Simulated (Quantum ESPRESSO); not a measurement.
# puckered GeS, 1 layer, stepped through strain along the first axis, part 5 of 7

What law, if any, do the results for puckered GeS, 1 layer follow against strain along the first axis?

Quantum ESPRESSO 7.5; plane-wave DFT, PBE, GBRV ultrasoft pseudopotentials.

So far. Step 3 (Relaxation with pw.x, -4 %): The relaxation lowers the energy by 7 meV an atom. Step 6 (Band structure, -4 %): Along this path the valence top lies near X and the conduction bottom near Y.

## (7) Relaxing the ions, -3 %

m1.relax.in reads:

```
&control
  prefix = 'm1.relax'
  outdir = './out'
  pseudo_dir = './pseudo'
  nstep = 40
  forc_conv_thr = 0.0003
  calculation = 'relax'
  tstress = .true.
/
&system
  ibrav = 0
  nat = 4
  ntyp = 2
  ecutwfc = 50
  ecutrho = 250
  occupations = 'smearing'
  smearing = 'fd'
  degauss = 0.002
/
&electrons
  conv_thr = 1e-09
  mixing_beta = 0.4
  electron_maxstep = 120
  mixing_mode = 'plain'
/
&ions
/
ATOMIC_SPECIES
  Ge  72.6300  ge_pbe_v1.4.uspp.F.UPF
  S   32.0600  s_pbe_v1.4.uspp.F.UPF
CELL_PARAMETERS angstrom
  4.37917969765000 0.00000000000000 0.00000000000000
  0.00000000000000 3.64039301200000 0.00000000000000
  0.00000000000000 0.00000000000000 17.44000000000000
ATOMIC_POSITIONS crystal
  Ge  0.068135627500 0.000000000000 0.426337155400
  S   0.431864372500 0.500000000000 0.439249835700
  S   0.931864372500 0.000000000000 0.560750164300
  Ge  0.568135627500 0.500000000000 0.573662844600
K_POINTS automatic
  8 8 1 0 0 0
```

Started as:

```bash
> OMP_NUM_THREADS=1 mpirun -n 4 pw.x -nk 4 -in m1.relax.in > m1.relax.out
```

Log:

```text
[banner, memory and clock lines left out]
Program PWSCF v.7.5 starts
[...]
Message from routine setup:
[...]
number of electrons       =        40.00
     number of Kohn-Sham states=           24
     kinetic-energy cutoff     =      50.0000  Ry
     charge density cutoff     =     250.0000  Ry
[...]
number of k points=    25  Fermi-Dirac smearing, width (Ry)=  0.0020
[...]
Dense  grid:   125159 G-vectors     FFT dimensions: (  48,  36, 180)
[...]
negative rho (up, down):  1.730E-04 0.000E+00
     Starting wfcs are   26 randomized atomic wfcs
[...]
negative rho (up, down):  2.251E-04 0.000E+00
[...]
estimated scf accuracy    <       0.13616133 Ry
[...]
negative rho (up, down):  2.672E-04 0.000E+00
[...]
estimated scf accuracy    <       0.01443724 Ry
[...]
negative rho (up, down):  3.187E-04 0.000E+00
[...]
estimated scf accuracy    <       0.00396081 Ry
[...]
negative rho (up, down):  3.391E-04 0.000E+00
[...]
estimated scf accuracy    <       0.00019543 Ry
[...]
negative rho (up, down):  3.462E-04 0.000E+00
[...]
estimated scf accuracy    <       0.00002840 Ry
[...]
negative rho (up, down):  3.511E-04 0.000E+00
[...]
estimated scf accuracy    <       0.00000209 Ry
[...]
negative rho (up, down):  3.539E-04 0.000E+00
[...]
estimated scf accuracy    <       0.00000055 Ry
[...]
negative rho (up, down):  3.555E-04 0.000E+00
[...]
estimated scf accuracy    <       0.00000021 Ry
[...]
negative rho (up, down):  3.566E-04 0.000E+00
[...]
estimated scf accuracy    <       0.00000002 Ry
[...]
negative rho (up, down):  3.572E-04 0.000E+00
[...]
estimated scf accuracy    <          2.2E-09 Ry
[...]
negative rho (up, down):  3.583E-04 0.000E+00
[...]
the Fermi energy is    -0.3830 ev
!    total energy              =    -475.56485422 Ry
     estimated scf accuracy    <          4.7E-10 Ry
     smearing contrib. (-TS)   =      -0.00000000 Ry
     internal energy E=F+TS    =    -475.56485422 Ry
[...]
one-electron contribution =   -1348.05622185 Ry
     hartree contribution      =     693.36365258 Ry
     xc contribution           =    -133.32285962 Ry
     ewald contribution        =     312.45057466 Ry
     convergence has been achieved in  11 iterations
     negative rho (up, down):  3.583E-04 0.000E+00
[...]
Total force =     0.022607     Total SCF correction =     0.000071
[...]
negative rho (up, down):  3.583E-04 0.000E+00
[...]
negative rho (up, down):  3.557E-04 0.000E+00
[...]
negative rho (up, down):  3.566E-04 0.000E+00
[...]
estimated scf accuracy    <       0.00002601 Ry
[...]
negative rho (up, down):  3.571E-04 0.000E+00
[...]
estimated scf accuracy    <       0.00000366 Ry
[...]
negative rho (up, down):  3.577E-04 0.000E+00
[...]
estimated scf accuracy    <       0.00000077 Ry
[...]
negative rho (up, down):  3.579E-04 0.000E+00
[...]
estimated scf accuracy    <       0.00000006 Ry
[...]
negative rho (up, down):  3.580E-04 0.000E+00
[...]
estimated scf accuracy    <          9.5E-09 Ry
[...]
negative rho (up, down):  3.581E-04 0.000E+00
[...]
the Fermi energy is    -0.4015 ev
!    total energy              =    -475.56530226 Ry
     estimated scf accuracy    <          9.8E-10 Ry
     smearing contrib. (-TS)   =      -0.00000000 Ry
     internal energy E=F+TS    =    -475.56530226 Ry
[...]
one-electron contribution =   -1346.78068112 Ry
     hartree contribution      =     692.73485977 Ry
     xc contribution           =    -133.31536901 Ry
     ewald contribution        =     311.79588810 Ry
     convergence has been achieved in   6 iterations
     negative rho (up, down):  3.581E-04 0.000E+00
[...]
Total force =     0.016983     Total SCF correction =     0.000181
[...]
negative rho (up, down):  3.581E-04 0.000E+00
[...]
negative rho (up, down):  3.553E-04 0.000E+00
[...]
negative rho (up, down):  3.562E-04 0.000E+00
[...]
estimated scf accuracy    <       0.00003244 Ry
[...]
negative rho (up, down):  3.568E-04 0.000E+00
[...]
estimated scf accuracy    <       0.00000453 Ry
[...]
negative rho (up, down):  3.574E-04 0.000E+00
[...]
estimated scf accuracy    <       0.00000095 Ry
[...]
negative rho (up, down):  3.577E-04 0.000E+00
[...]
estimated scf accuracy    <       0.00000008 Ry
[...]
negative rho (up, down):  3.578E-04 0.000E+00
[...]
estimated scf accuracy    <       0.00000001 Ry
[...]
negative rho (up, down):  3.578E-04 0.000E+00
[...]
estimated scf accuracy    <          1.2E-09 Ry
[...]
negative rho (up, down):  3.579E-04 0.000E+00
[...]
estimated scf accuracy    <          1.6E-10 Ry
[...]
negative rho (up, down):  3.579E-04 0.000E+00
[...]
estimated scf accuracy    <          2.1E-10 Ry
[...]
negative rho (up, down):  3.579E-04 0.000E+00
[...]
the Fermi energy is    -0.4211 ev
!    total energy              =    -475.56565592 Ry
     estimated scf accuracy    <          4.1E-12 Ry
     smearing contrib. (-TS)   =      -0.00000000 Ry
     internal energy E=F+TS    =    -475.56565592 Ry
[...]
one-electron contribution =   -1345.41130990 Ry
     hartree contribution      =     692.06007491 Ry
     xc contribution           =    -133.30719610 Ry
     ewald contribution        =     311.09277518 Ry
     convergence has been achieved in   9 iterations
     negative rho (up, down):  3.579E-04 0.000E+00
[...]
Total force =     0.011187     Total SCF correction =     0.000013
[...]
negative rho (up, down):  3.579E-04 0.000E+00
[...]
negative rho (up, down):  3.535E-04 0.000E+00
[...]
negative rho (up, down):  3.548E-04 0.000E+00
[...]
estimated scf accuracy    <       0.00007252 Ry
[...]
negative rho (up, down):  3.556E-04 0.000E+00
[...]
estimated scf accuracy    <       0.00001027 Ry
[...]
negative rho (up, down):  3.567E-04 0.000E+00
[...]
estimated scf accuracy    <       0.00000220 Ry
[...]
negative rho (up, down):  3.571E-04 0.000E+00
[...]
estimated scf accuracy    <       0.00000017 Ry
[...]
negative rho (up, down):  3.572E-04 0.000E+00
[...]
estimated scf accuracy    <       0.00000003 Ry
[...]
negative rho (up, down):  3.573E-04 0.000E+00
[...]
estimated scf accuracy    <          1.4E-09 Ry
[...]
negative rho (up, down):  3.574E-04 0.000E+00
[...]
estimated scf accuracy    <          2.4E-10 Ry
[...]
negative rho (up, down):  3.574E-04 0.000E+00
[...]
estimated scf accuracy    <          7.5E-11 Ry
[...]
negative rho (up, down):  3.574E-04 0.000E+00
[...]
the Fermi energy is    -0.4492 ev
!    total energy              =    -475.56591747 Ry
     estimated scf accuracy    <          2.5E-12 Ry
     smearing contrib. (-TS)   =      -0.00000000 Ry
     internal energy E=F+TS    =    -475.56591747 Ry
[...]
one-electron contribution =   -1343.40344993 Ry
     hartree contribution      =     691.07015508 Ry
     xc contribution           =    -133.29496138 Ry
     ewald contribution        =     310.06233876 Ry
     convergence has been achieved in   9 iterations
     negative rho (up, down):  3.574E-04 0.000E+00
[...]
Total force =     0.002970     Total SCF correction =     0.000008
[...]
negative rho (up, down):  3.574E-04 0.000E+00
[...]
negative rho (up, down):  3.566E-04 0.000E+00
[...]
negative rho (up, down):  3.569E-04 0.000E+00
[...]
estimated scf accuracy    <       0.00000714 Ry
[...]
negative rho (up, down):  3.570E-04 0.000E+00
[...]
estimated scf accuracy    <       0.00000098 Ry
[...]
negative rho (up, down):  3.572E-04 0.000E+00
[...]
estimated scf accuracy    <       0.00000021 Ry
[...]
negative rho (up, down):  3.573E-04 0.000E+00
[...]
estimated scf accuracy    <       0.00000002 Ry
[...]
negative rho (up, down):  3.573E-04 0.000E+00
[...]
estimated scf accuracy    <          2.6E-09 Ry
[...]
negative rho (up, down):  3.573E-04 0.000E+00
[...]
estimated scf accuracy    <          1.9E-10 Ry
[...]
negative rho (up, down):  3.573E-04 0.000E+00
[...]
estimated scf accuracy    <          3.8E-11 Ry
[...]
negative rho (up, down):  3.573E-04 0.000E+00
[...]
estimated scf accuracy    <          3.5E-11 Ry
[...]
negative rho (up, down):  3.573E-04 0.000E+00
[...]
the Fermi energy is    -0.4574 ev
!    total energy              =    -475.56593662 Ry
     estimated scf accuracy    <          1.4E-12 Ry
     smearing contrib. (-TS)   =      -0.00000000 Ry
     internal energy E=F+TS    =    -475.56593662 Ry
[...]
one-electron contribution =   -1342.86894833 Ry
     hartree contribution      =     690.80686697 Ry
     xc contribution           =    -133.29116624 Ry
     ewald contribution        =     309.78731098 Ry
     convergence has been achieved in   9 iterations
     negative rho (up, down):  3.573E-04 0.000E+00
[...]
Total force =     0.001567     Total SCF correction =     0.000007
[...]
negative rho (up, down):  3.573E-04 0.000E+00
[...]
negative rho (up, down):  3.577E-04 0.000E+00
[...]
negative rho (up, down):  3.576E-04 0.000E+00
[...]
estimated scf accuracy    <       0.00000011 Ry
[...]
negative rho (up, down):  3.575E-04 0.000E+00
[...]
estimated scf accuracy    <       0.00000002 Ry
[...]
negative rho (up, down):  3.575E-04 0.000E+00
[...]
estimated scf accuracy    <          3.9E-09 Ry
[...]
negative rho (up, down):  3.575E-04 0.000E+00
[...]
estimated scf accuracy    <          2.2E-10 Ry
[...]
negative rho (up, down):  3.575E-04 0.000E+00
[...]
estimated scf accuracy    <          3.2E-11 Ry
[...]
negative rho (up, down):  3.575E-04 0.000E+00
[...]
the Fermi energy is    -0.4578 ev
!    total energy              =    -475.56593944 Ry
     estimated scf accuracy    <          2.6E-12 Ry
     smearing contrib. (-TS)   =      -0.00000000 Ry
     internal energy E=F+TS    =    -475.56593944 Ry
[...]
one-electron contribution =   -1342.91490563 Ry
     hartree contribution      =     690.82995312 Ry
     xc contribution           =    -133.29078931 Ry
     ewald contribution        =     309.80980239 Ry
     convergence has been achieved in   6 iterations
     negative rho (up, down):  3.575E-04 0.000E+00
[...]
Total force =     0.001553     Total SCF correction =     0.000007
[...]
negative rho (up, down):  3.575E-04 0.000E+00
[...]
WARNING: bfgs curvature condition failed, Theta= 0.954
[...]
negative rho (up, down):  3.581E-04 0.000E+00
[...]
negative rho (up, down):  3.579E-04 0.000E+00
[...]
estimated scf accuracy    <       0.00000010 Ry
[...]
negative rho (up, down):  3.578E-04 0.000E+00
[...]
estimated scf accuracy    <       0.00000002 Ry
[...]
negative rho (up, down):  3.577E-04 0.000E+00
[...]
estimated scf accuracy    <          2.9E-09 Ry
[...]
negative rho (up, down):  3.577E-04 0.000E+00
[...]
estimated scf accuracy    <          1.2E-10 Ry
[...]
negative rho (up, down):  3.577E-04 0.000E+00
[...]
estimated scf accuracy    <          2.2E-11 Ry
[...]
negative rho (up, down):  3.577E-04 0.000E+00
[...]
the Fermi energy is    -0.4576 ev
!    total energy              =    -475.56594305 Ry
     estimated scf accuracy    <          2.3E-12 Ry
     smearing contrib. (-TS)   =      -0.00000000 Ry
     internal energy E=F+TS    =    -475.56594305 Ry
[...]
one-electron contribution =   -1343.03012458 Ry
     hartree contribution      =     690.88733231 Ry
     xc contribution           =    -133.29059326 Ry
     ewald contribution        =     309.86744248 Ry
     convergence has been achieved in   6 iterations
     negative rho (up, down):  3.577E-04 0.000E+00
[...]
Total force =     0.001535     Total SCF correction =     0.000004
[...]
negative rho (up, down):  3.577E-04 0.000E+00
[...]
negative rho (up, down):  3.587E-04 0.000E+00
[...]
negative rho (up, down):  3.584E-04 0.000E+00
[...]
estimated scf accuracy    <       0.00000022 Ry
[...]
negative rho (up, down):  3.582E-04 0.000E+00
[...]
estimated scf accuracy    <       0.00000006 Ry
[...]
negative rho (up, down):  3.581E-04 0.000E+00
[...]
estimated scf accuracy    <          8.7E-09 Ry
[...]
negative rho (up, down):  3.581E-04 0.000E+00
[...]
estimated scf accuracy    <          3.2E-10 Ry
[...]
negative rho (up, down):  3.581E-04 0.000E+00
[...]
estimated scf accuracy    <          6.1E-11 Ry
[...]
negative rho (up, down):  3.581E-04 0.000E+00
[...]
estimated scf accuracy    <          1.1E-11 Ry
[...]
negative rho (up, down):  3.581E-04 0.000E+00
[...]
the Fermi energy is    -0.4566 ev
!    total energy              =    -475.56594835 Ry
     estimated scf accuracy    <          1.1E-12 Ry
     smearing contrib. (-TS)   =      -0.00000000 Ry
     internal energy E=F+TS    =    -475.56594835 Ry
[...]
one-electron contribution =   -1343.23632737 Ry
     hartree contribution      =     690.98986390 Ry
     xc contribution           =    -133.29048282 Ry
     ewald contribution        =     309.97099793 Ry
     convergence has been achieved in   7 iterations
     negative rho (up, down):  3.581E-04 0.000E+00
[...]
Total force =     0.001478     Total SCF correction =     0.000005
[...]
negative rho (up, down):  3.581E-04 0.000E+00
[...]
negative rho (up, down):  3.595E-04 0.000E+00
[...]
negative rho (up, down):  3.591E-04 0.000E+00
[...]
estimated scf accuracy    <       0.00000053 Ry
[...]
negative rho (up, down):  3.588E-04 0.000E+00
[...]
estimated scf accuracy    <       0.00000014 Ry
[...]
negative rho (up, down):  3.586E-04 0.000E+00
[...]
estimated scf accuracy    <       0.00000003 Ry
[...]
negative rho (up, down):  3.585E-04 0.000E+00
[...]
estimated scf accuracy    <          9.8E-10 Ry
[...]
negative rho (up, down):  3.585E-04 0.000E+00
[...]
estimated scf accuracy    <          1.6E-10 Ry
[...]
negative rho (up, down):  3.585E-04 0.000E+00
[...]
estimated scf accuracy    <          1.5E-11 Ry
[...]
negative rho (up, down):  3.585E-04 0.000E+00
[...]
the Fermi energy is    -0.4547 ev
!    total energy              =    -475.56595572 Ry
     estimated scf accuracy    <          1.4E-12 Ry
     smearing contrib. (-TS)   =      -0.00000000 Ry
     internal energy E=F+TS    =    -475.56595572 Ry
[...]
one-electron contribution =   -1343.56354149 Ry
     hartree contribution      =     691.15244383 Ry
     xc contribution           =    -133.29045016 Ry
     ewald contribution        =     310.13559210 Ry
     convergence has been achieved in   7 iterations
     negative rho (up, down):  3.585E-04 0.000E+00
[...]
```

Wall time 7.7 min (4 MPI ranks of Arm Neoverse V1, shared host); peak memory 0.92 GiB; 31 min of CPU time.

Step by step:

```csv
step,energy less that of the first step (eV),largest force (eV/Å)
1,0.0000,0.3045
2,-0.0061,0.2270
3,-0.0109,0.1477
4,-0.0145,0.0406
5,-0.0147,0.0224
6,-0.0148,0.0227
7,-0.0148,0.0223
8,-0.0149,0.0209
9,-0.0150,0.0185
10,-0.0151,0.0162
11,-0.0153,0.0142
12,-0.0153,0.0093
13,-0.0153,0.0072
```

The atoms that moved most (Å):

```csv
atom,dx,dy,dz,length
S3,0.029,0.000,0.019,0.035
S2,0.029,0.000,-0.019,0.035
Ge4,-0.029,0.000,-0.005,0.029
Ge1,-0.029,0.000,0.005,0.029
```

Final coordinates:

```cif
data_structure
_symmetry_space_group_name_H-M 'P 1'
_symmetry_Int_Tables_number 1
_cell_length_a 4.3792
_cell_length_b 3.6404
_cell_length_c 17.4400
_cell_angle_alpha 90.000
_cell_angle_beta 90.000
_cell_angle_gamma 90.000
_cell_volume 278.03
loop_
_atom_site_label
_atom_site_type_symbol
_atom_site_fract_x
_atom_site_fract_y
_atom_site_fract_z
_atom_site_occupancy
Ge1 Ge 0.06159 0.00000 0.42660 1
S2 S 0.43841 0.50000 0.43814 1
S3 S 0.93841 0.00000 0.56186 1
Ge4 Ge 0.56159 0.50000 0.57340 1
```

The relaxation lowers the energy by 4 meV an atom.

Read from the output:

```
free energy  : -6470.4048 eV
Fermi energy : -0.4346 eV
```

## (8) Ground state, -3 %

m1.scf.in reads:

```
&control
  prefix = 'm1.scf'
  outdir = './out'
  pseudo_dir = './pseudo'
  calculation = 'scf'
  tprnfor = .true.
/
&system
  ibrav = 0
  nat = 4
  ntyp = 2
  ecutwfc = 40
  ecutrho = 200
  occupations = 'smearing'
  smearing = 'fd'
  degauss = 0.002
  nbnd = 24
/
&electrons
  conv_thr = 1e-09
  mixing_beta = 0.4
  electron_maxstep = 120
  mixing_mode = 'plain'
/
ATOMIC_SPECIES
  Ge  72.6300  ge_pbe_v1.4.uspp.F.UPF
  S   32.0600  s_pbe_v1.4.uspp.F.UPF
CELL_PARAMETERS angstrom
  4.37917969765000 0.00000000000000 0.00000000000000
  0.00000000000000 3.64039301200000 0.00000000000000
  0.00000000000000 0.00000000000000 17.44000000000000
ATOMIC_POSITIONS crystal
  Ge  0.061590990000 0.000000000000 0.426602356500
  S   0.438409010000 0.500000000000 0.438142376200
  S   0.938409010000 0.000000000000 0.561857623800
  Ge  0.561590990000 0.500000000000 0.573397643500
K_POINTS automatic
  8 8 1 0 0 0
```

Started as:

```bash
> OMP_NUM_THREADS=1 mpirun -n 4 pw.x -nk 4 -in m1.scf.in > m1.scf.out
```

Log:

```text
[banner, memory and clock lines left out]
Program PWSCF v.7.5 starts
[...]
Message from routine setup:
[...]
number of electrons       =        40.00
     number of Kohn-Sham states=           24
     kinetic-energy cutoff     =      40.0000  Ry
     charge density cutoff     =     200.0000  Ry
[...]
number of k points=    25  Fermi-Dirac smearing, width (Ry)=  0.0020
[...]
Dense  grid:    89663 G-vectors     FFT dimensions: (  40,  32, 150)
[...]
negative rho (up, down):  2.490E-04 0.000E+00
     Starting wfcs are   26 randomized atomic wfcs
[...]
negative rho (up, down):  1.190E-04 0.000E+00
[...]
estimated scf accuracy    <       0.14171734 Ry
[...]
negative rho (up, down):  4.722E-05 0.000E+00
[...]
estimated scf accuracy    <       0.01449302 Ry
[...]
negative rho (up, down):  8.094E-05 0.000E+00
[...]
estimated scf accuracy    <       0.00397251 Ry
[...]
negative rho (up, down):  6.769E-05 0.000E+00
[...]
estimated scf accuracy    <       0.00021030 Ry
[...]
negative rho (up, down):  5.646E-05 0.000E+00
[...]
estimated scf accuracy    <       0.00002549 Ry
[...]
negative rho (up, down):  5.418E-05 0.000E+00
[...]
estimated scf accuracy    <       0.00000186 Ry
[...]
negative rho (up, down):  5.544E-05 0.000E+00
[...]
estimated scf accuracy    <       0.00000052 Ry
[...]
negative rho (up, down):  5.746E-05 0.000E+00
[...]
estimated scf accuracy    <       0.00000017 Ry
[...]
negative rho (up, down):  5.906E-05 0.000E+00
[...]
estimated scf accuracy    <       0.00000003 Ry
[...]
negative rho (up, down):  6.205E-05 0.000E+00
[...]
the Fermi energy is    -0.4341 ev
!    total energy              =    -475.56513716 Ry
     estimated scf accuracy    <          9.7E-10 Ry
     smearing contrib. (-TS)   =      -0.00000000 Ry
     internal energy E=F+TS    =    -475.56513716 Ry
[...]
one-electron contribution =   -1345.81903505 Ry
     hartree contribution      =     692.27442236 Ry
     xc contribution           =    -133.29195754 Ry
     ewald contribution        =     311.27143307 Ry
     convergence has been achieved in  10 iterations
     negative rho (up, down):  6.205E-05 0.000E+00
[...]
Total force =     0.000604     Total SCF correction =     0.000144
[...]
```

Wall time 33 s (4 MPI ranks); peak memory 0.5 GiB.

Numbers from this step:

| Item | Value |
| --- | --- |
| free energy | -6470.3933 eV |
| Fermi energy | -0.4341 eV |
| valence top, on the run's zero | -1.305 eV |
| conduction bottom, on the run's zero | 0.2841 eV |
| gap by band count | 1.589 eV |

(Part 5 of 7 ends here.)

[Logs are printed without paths, hosts, clocks, repeated set-up lines and the standing remarks that a program may print on its own settings, such as how far it seeks lower states.]

[Hosts, paths, dates, database ids (printed as entryN), source tags and the programs' standing remarks are cut or masked in the printed files.]

[Maps of the electrostatic potential energy from the unnamed code leave out the sawtooth potential of an applied field or a dipole correction, so their vacuum need not be flat; planar profiles and work functions include it.]
